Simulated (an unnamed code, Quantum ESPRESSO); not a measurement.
# 2H-MoOS, 1 layer: biaxial strain by an ASE script, part 2 of 2

Wanted: deformation of the bands of 2H-MoOS, 1 layer, driven from Python.

Quantum ESPRESSO 7.5; plane-wave DFT, PBE, GBRV ultrasoft pseudopotentials; geometry by the unnamed code with PAW datasets.

So far: The structure; Relaxation with the unnamed code.

## Step 3: The script

Under ESM bc1 levels count from the vacuum, or from the mean of the two vacuum levels where the sheet has a dipole, so band edges at unlike strains can be compared.

Level of this step: plane-wave DFT, PBE, GBRV ultrasoft pseudopotentials (Quantum ESPRESSO 7.5).

The input, run.py:

```python
import json
import numpy as np
from ase import Atoms
from ase.calculators.espresso import Espresso, EspressoProfile

profile = EspressoProfile(command='mpirun -n 2 pw.x -nk 2', pseudo_dir='../pseudo')
pseudopotentials = {'Mo': 'mo_pbe_v1.uspp.F.UPF', 'O': 'o_pbe_v1.2.uspp.F.UPF', 'S': 's_pbe_v1.4.uspp.F.UPF'}
system = {'ecutwfc': 40, 'ecutrho': 200, 'occupations': 'smearing', 'smearing': 'fd', 'degauss': 0.002}


def calculator(name, kpts, **extra):
    data = dict(control=dict(tprnfor=True, verbosity='high', disk_io='none'),
                system=system | extra,
                electrons=dict(conv_thr=1e-09, mixing_beta=0.4, mixing_mode='plain',
                               electron_maxstep=100))
    return Espresso(profile=profile, directory=name, pseudopotentials=pseudopotentials, kpts=kpts, input_data=data)


def centre(atoms):
    z = atoms.positions[:, 2]
    atoms.positions[:, 2] -= (z.max() + z.min()) / 2  # ESM wants the slab about z = 0
    return atoms

sheet = Atoms(
    ['S', 'Mo', 'O'],
    scaled_positions=[
        [0.3333333333, 0.6666666667, 0.4235262331],
        [0.0000000000, 0.0000000000, 0.5147103558],
        [0.3333333333, 0.6666666667, 0.5790137596]],
    cell=[
        [3.000111608740, 0.000000000000, 0.000000000000],
        [-1.500055804370, 2.598172867357, 0.000000000000],
        [0.000000000000, 0.000000000000, 17.861815892400]],
    pbc=True)

rows = []
for strain in [-0.03, -0.015, 0.0, 0.015, 0.03]:
    atoms = sheet.copy()
    atoms.set_cell(sheet.cell.array * [[1 + strain], [1 + strain], [1]], scale_atoms=True)
    atoms = centre(atoms)
    atoms.calc = calculator(f's{strain:+.3f}', (18, 18, 1), assume_isolated='esm', esm_bc='bc1', nbnd=17)
    energy = atoms.get_potential_energy()
    levels = np.array([atoms.calc.get_eigenvalues(kpt=i) for i in range(len(atoms.calc.get_ibz_k_points()))])
    top, bottom = levels[:, 12].max(), levels[:, 13].min()
    direct = (levels[:, 13] - levels[:, 12]).min()
    rows.append([strain, energy, top, bottom, direct])
    print(f'strain {strain:+.3f}: E = {energy:.5f} eV, valence top {top:.3f}, conduction bottom {bottom:.3f}, '
          f'gap {bottom - top:.3f}, least direct gap {direct:.3f} eV')

x, energy, top, bottom, direct = np.array(rows).T
area = np.linalg.norm(np.cross(*sheet.cell[:2]))
stiffness = np.polyfit(x, energy, 2)[0] / area * 16.0218  # C11 + C12, heights clamped
print(f'valence and conduction edges move by {np.polyfit(x, top, 1)[0]:.2f} and {np.polyfit(x, bottom, 1)[0]:.2f} eV per unit biaxial strain')
print(f'C11 + C12 with clamped heights: {stiffness:.1f} N/m')
json.dump(dict(rows=rows, stiffness=stiffness), open('result.json', 'w'))
```

Run with:

```console
$ OMP_NUM_THREADS=1 python run.py
```

What it wrote:

```text
strain -0.030: E = -2664.94926 eV, valence top -5.889, conduction bottom -4.356, gap 1.533, least direct gap 2.395 eV
strain -0.015: E = -2665.04357 eV, valence top -5.841, conduction bottom -4.541, gap 1.300, least direct gap 2.211 eV
strain +0.000: E = -2665.07265 eV, valence top -5.803, conduction bottom -4.717, gap 1.087, least direct gap 2.042 eV
strain +0.015: E = -2665.04407 eV, valence top -5.774, conduction bottom -4.881, gap 0.893, least direct gap 1.886 eV
strain +0.030: E = -2664.96475 eV, valence top -5.755, conduction bottom -5.037, gap 0.719, least direct gap 1.744 eV
valence and conduction edges move by 2.23 and -11.34 eV per unit biaxial strain
C11 + C12 with clamped heights: 264.2 N/m
```

The input that ASE wrote for the first run, and its log:

```
&CONTROL
   verbosity        = 'high'
   tprnfor          = .true.
   disk_io          = 'none'
   pseudo_dir       = '../pseudo'
/
&SYSTEM
   nbnd             = 17
   ecutwfc          = 40
   ecutrho          = 200
   occupations      = 'smearing'
   degauss          = 0.002
   smearing         = 'fd'
   assume_isolated  = 'esm'
   esm_bc           = 'bc1'
   ntyp             = 3
   nat              = 3
   ibrav            = 0
/
&ELECTRONS
   electron_maxstep = 100
   conv_thr         = 1e-09
   mixing_mode      = 'plain'
   mixing_beta      = 0.4
/
&IONS
/
&CELL
/
&FCP
/
&RISM
/
ATOMIC_SPECIES
S 32.06 s_pbe_v1.4.uspp.F.UPF
Mo 95.95 mo_pbe_v1.uspp.F.UPF
O 15.999 o_pbe_v1.2.uspp.F.UPF

K_POINTS automatic
18 18 1  0 0 0

CELL_PARAMETERS angstrom
2.91010826047780 0.00000000000000 0.00000000000000
-1.45505413023890 2.52022768133629 0.00000000000000
0.00000000000000 0.00000000000000 17.86181589240000

ATOMIC_POSITIONS angstrom
S -0.0000000001 1.6801517876 -1.3886447860  
Mo 0.0000000000 0.0000000000 0.2400692260  
O -0.0000000001 1.6801517876 1.3886447860
```

```text
Program PWSCF v.7.5 starts
[citation notice left out]

     Parallel version (MPI & OpenMP), running on       2 processor cores
     Number of MPI processes:                 2
     Threads/MPI process:                     1

     MPI processes distributed on     1 nodes
[... 1 line left out ...]

Warning: card &CELL ignored
Warning: card &FCP ignored
Warning: card &RISM ignored

     Current dimensions of program PWSCF are:
     Max number of different atomic species (ntypx) = 10
     Max number of k-points (npk) =  40000
     Max angular momentum in pseudopotentials (lmaxx) =  4
     Message from routine setup:
     using ibrav=0 with symmetry is DISCOURAGED, use correct ibrav instead

     K-points division:     npool     =       2
     Subspace diagonalization in iterative solution of the eigenvalue problem:
     a serial algorithm will be used

     G-vector sticks info
     --------------------
     sticks:   dense  smooth     PW     G-vecs:    dense   smooth      PW
     Sum         421     337    109                42367    30075    5357

     Using Slab Decomposition

     bravais-lattice index     =            0
     lattice parameter (alat)  =       5.4993  a.u.
     unit-cell volume          =     884.0384 (a.u.)^3
     number of atoms/cell      =            3
     number of atomic types    =            3
     number of electrons       =        26.00
     number of Kohn-Sham states=           17
     kinetic-energy cutoff     =      40.0000  Ry
     charge density cutoff     =     200.0000  Ry
     scf convergence threshold =      1.0E-09
     mixing beta               =       0.4000
     number of iterations used =            8  plain     mixing
     Exchange-correlation= SLA  PW   PBE  PBE
                           (   1   4   3   4   0   0   0)

     Effective Screening Medium Method
     =================================
     Boundary Conditions: Vacuum-Slab-Vacuum
     total charge in unit cell        =   0.0000
     grid points for fit at edges     =        4

[... 10 lines left out ...]
     PseudoPot. # 1 for S  read from file:
     ../pseudo/s_pbe_v1.4.uspp.F.UPF
     Pseudo is Ultrasoft + core correction, Zval =  6.0
     Generated by new atomic code, or converted to UPF format
     Using radial grid of  907 points,  6 beta functions with:
                l(1) =   0
                l(2) =   0
                l(3) =   1
                l(4) =   1
                l(5) =   2
                l(6) =   2
     Q(r) pseudized with  8 coefficients,  rinner =    1.300   1.300   1.300
                                                       1.300   1.300

     PseudoPot. # 2 for Mo read from file:
     ../pseudo/mo_pbe_v1.uspp.F.UPF
     Pseudo is Ultrasoft + core correction, Zval = 14.0
     Generated by new atomic code, or converted to UPF format
     Using radial grid of  889 points,  6 beta functions with:
                l(1) =   0
                l(2) =   0
[... 619 lines left out ...]

          k = 0.0000 0.0000 0.0000 (  3835 PWs)   bands (ev):

   -67.5862 -41.8243 -41.2695 -41.2695 -24.8568 -20.9094 -12.8206 -10.8394
   -10.8394  -9.3260  -7.8431  -7.8431  -5.8892  -3.4946  -3.4945  -2.7713
    -2.7713

     occupation numbers
     1.0000   1.0000   1.0000   1.0000   1.0000   1.0000   1.0000   1.0000
     1.0000   1.0000   1.0000   1.0000   1.0000   0.0000   0.0000   0.0000
     0.0000

[... 288 lines left out ...]

     the Fermi energy is    -5.1530 ev

!    total energy              =    -195.87017536 Ry
     estimated scf accuracy    <          1.1E-10 Ry
     smearing contrib. (-TS)   =      -0.00000000 Ry
     internal energy E=F+TS    =    -195.87017536 Ry

     The total energy is F=E-TS. E is the sum of the following terms:
     one-electron contribution =     714.06081948 Ry
     hartree contribution      =    -361.10331986 Ry
     xc contribution           =     -35.22978827 Ry
     ewald contribution        =    -513.59788670 Ry

     convergence has been achieved in  30 iterations

     negative rho (up, down):  2.695E-03 0.000E+00

     Forces acting on atoms (cartesian axes, Ry/au):

     atom    1 type  1   force =     0.00000000    0.00000000   -0.02521948
     atom    2 type  2   force =     0.00000000    0.00000000   -0.00268032
     atom    3 type  3   force =     0.00000000    0.00000000    0.02795435
     The non-local contrib.  to forces
     atom    1 type  1   force =     0.00000000    0.00000000    0.20154422
     atom    2 type  2   force =     0.00000000   -0.00000000   -0.09247540
     atom    3 type  3   force =     0.00000000   -0.00000000   -1.26719788
     The ionic contribution  to forces
     atom    1 type  1   force =     0.00000000   -0.00000000  -55.76814964
     atom    2 type  2   force =    -0.00000000    0.00000000    3.76296308
     atom    3 type  3   force =     0.00000000   -0.00000000   52.00518656
     The local contribution  to forces
     atom    1 type  1   force =     0.00000000   -0.00000000   55.55045298
     atom    2 type  2   force =    -0.00000000    0.00000000   -3.67705113
     atom    3 type  3   force =     0.00000001   -0.00000000  -50.71681527
     The core correction contribution to forces
     atom    1 type  1   force =    -0.00000000    0.00000000   -0.00908615
     atom    2 type  2   force =    -0.00000000   -0.00000000    0.00392724
     atom    3 type  3   force =     0.00000000   -0.00000000    0.00680356
     The Hubbard contrib.    to forces
     atom    1 type  1   force =     0.00000000    0.00000000    0.00000000
     atom    2 type  2   force =     0.00000000    0.00000000    0.00000000
     atom    3 type  3   force =     0.00000000    0.00000000    0.00000000
     The SCF correction term to forces
     atom    1 type  1   force =    -0.00000000   -0.00000000    0.00001911
     atom    2 type  2   force =     0.00000000    0.00000000   -0.00004411
     atom    3 type  3   force =    -0.00000000   -0.00000000   -0.00002262

     Total force =     0.037745     Total SCF correction =     0.000053
     Message from routine punch:
     Nothing written, as per user request (disk_io='none')

[... 1 line left out ...]

[... 1 line left out ...]

[... 1 line left out ...]

[... 3 lines left out ...]

[... 1 line left out ...]

[... 2 lines left out ...]

[... 1 line left out ...]

[... 1 line left out ...]

=------------------------------------------------------------------------------=
   JOB DONE.
=------------------------------------------------------------------------------=
```

Read from the output:

- biaxial stiffness: 264.2 N/m

Band edge from the vacuum level against biaxial strain:

```tsv
biaxial strain (%)	valence top (eV)	conduction bottom (eV)
-3.00	-5.89	-4.36
-1.50	-5.84	-4.54
0.00	-5.80	-4.72
1.50	-5.77	-4.88
3.00	-5.76	-5.04
```

The gap by biaxial strain:

```tsv
biaxial strain (%)	on the mesh (eV)	least direct (eV)
-3.00	1.53	2.39
-1.50	1.30	2.21
0.00	1.09	2.04
1.50	0.893	1.89
3.00	0.719	1.74
```

The energy over the lowest by biaxial strain:

```tsv
biaxial strain (%)	energy over the lowest (meV)
-3.00	123
-1.50	29.1
0.00	0
1.50	28.6
3.00	108
```

## Step 4: The script: PBE, SSSP efficiency

Level of this step: plane-wave DFT, PBE, SSSP efficiency pseudopotentials (Quantum ESPRESSO 7.5).

run.py, as its differences from the input of step 3:

```diff
@@ -6,4 +6,4 @@
 profile = EspressoProfile(command='mpirun -n 2 pw.x -nk 2', pseudo_dir='../pseudo')
-pseudopotentials = {'Mo': 'mo_pbe_v1.uspp.F.UPF', 'O': 'o_pbe_v1.2.uspp.F.UPF', 'S': 's_pbe_v1.4.uspp.F.UPF'}
-system = {'ecutwfc': 40, 'ecutrho': 200, 'occupations': 'smearing', 'smearing': 'fd', 'degauss': 0.002}
+pseudopotentials = {'Mo': 'Mo_ONCV_PBE-1.0.oncvpsp.upf', 'O': 'O.pbe-n-kjpaw_psl.0.1.UPF', 'S': 's_pbe_v1.4.uspp.F.UPF'}
+system = {'ecutwfc': 45, 'ecutrho': 360, 'occupations': 'smearing', 'smearing': 'fd', 'degauss': 0.002}
```

Run with:

```console
$ OMP_NUM_THREADS=1 python run.py
```

What it wrote:

```text
strain -0.030: E = -2762.54091 eV, valence top -5.883, conduction bottom -4.355, gap 1.528, least direct gap 2.391 eV
strain -0.015: E = -2762.63802 eV, valence top -5.835, conduction bottom -4.540, gap 1.295, least direct gap 2.208 eV
strain +0.000: E = -2762.66985 eV, valence top -5.796, conduction bottom -4.713, gap 1.083, least direct gap 2.040 eV
strain +0.015: E = -2762.64370 eV, valence top -5.768, conduction bottom -4.877, gap 0.890, least direct gap 1.886 eV
strain +0.030: E = -2762.56620 eV, valence top -5.748, conduction bottom -5.031, gap 0.716, least direct gap 1.744 eV
valence and conduction edges move by 2.25 and -11.27 eV per unit biaxial strain
C11 + C12 with clamped heights: 265.7 N/m
```

This step gave:

| Property | Result |
| --- | --- |
| biaxial stiffness | 265.7 N/m |

Band edge from the vacuum level against biaxial strain:

```tsv
biaxial strain (%)	valence top (eV)	conduction bottom (eV)
-3.00	-5.88	-4.36
-1.50	-5.83	-4.54
0.00	-5.80	-4.71
1.50	-5.77	-4.88
3.00	-5.75	-5.03
```

Table of gap by biaxial strain:

```tsv
biaxial strain (%)	on the mesh (eV)	least direct (eV)
-3.00	1.53	2.39
-1.50	1.29	2.21
0.00	1.08	2.04
1.50	0.890	1.89
3.00	0.716	1.74
```

Table of energy over the lowest by biaxial strain:

```tsv
biaxial strain (%)	energy over the lowest (meV)
-3.00	129
-1.50	31.8
0.00	0
1.50	26.1
3.00	104
```

## Step 5: The arithmetic

Under equal strain ε in the plane, E = A (C11 + C12) ε². From the points at ±1.5 %: d²E/dε² = (29.08 + 28.58 − 2 × 0.00) meV / 0.015² = 256 eV, and 256/(2 × 7.795 Å²) × 16.02 = 263 N/m.

## Step 6: Results

```json
{"C11 + C12, heights clamped, PBE, GBRV ultrasoft": "264 N/m", "gap on the mesh at zero strain, PBE, GBRV ultrasoft": "1.09 eV", "valence top below the mean of the two vacuum levels at zero strain, PBE, GBRV ultrasoft": "5.80 eV", "shift of the valence top per unit biaxial strain, PBE, GBRV ultrasoft": "2.2 eV", "shift of the conduction bottom per unit biaxial strain, PBE, GBRV ultrasoft": "-11.3 eV", "C11 + C12, heights clamped, PBE, SSSP efficiency": "266 N/m", "gap on the mesh at zero strain, PBE, SSSP efficiency": "1.08 eV", "valence top below the mean of the two vacuum levels at zero strain, PBE, SSSP efficiency": "5.80 eV", "shift of the valence top per unit biaxial strain, PBE, SSSP efficiency": "2.2 eV", "shift of the conduction bottom per unit biaxial strain, PBE, SSSP efficiency": "-11.3 eV"}
```

In words: The sheet's biaxial stiffness comes to 264 N/m and its gap at zero strain to 1.09 eV (PBE, GBRV ultrasoft). From −3 % to +3 % the gap on the mesh goes from 1.53 to 0.72 eV; it is indirect at every strain. Heights are clamped under strain, which makes a sheet with several atomic planes too stiff. Semilocal gaps are too small. The sheet carries a dipole, so the two faces have unlike vacuum levels and the zero lies between them. Spin-orbit coupling is left out; depending on the atoms that carry the levels of interest, it can split and shift them by tens to hundreds of meV.

[Logs are printed without paths, hosts, clocks, repeated set-up lines and the standing remarks that a program may print on its own settings, such as how far it seeks lower states.]

[Hosts, paths, dates, database ids (printed as entryN), source tags and the programs' standing remarks are cut or masked in the printed files.]

[Maps of the electrostatic potential energy from the unnamed code leave out the sawtooth potential of an applied field or a dipole correction, so their vacuum need not be flat; planar profiles and work functions include it.]
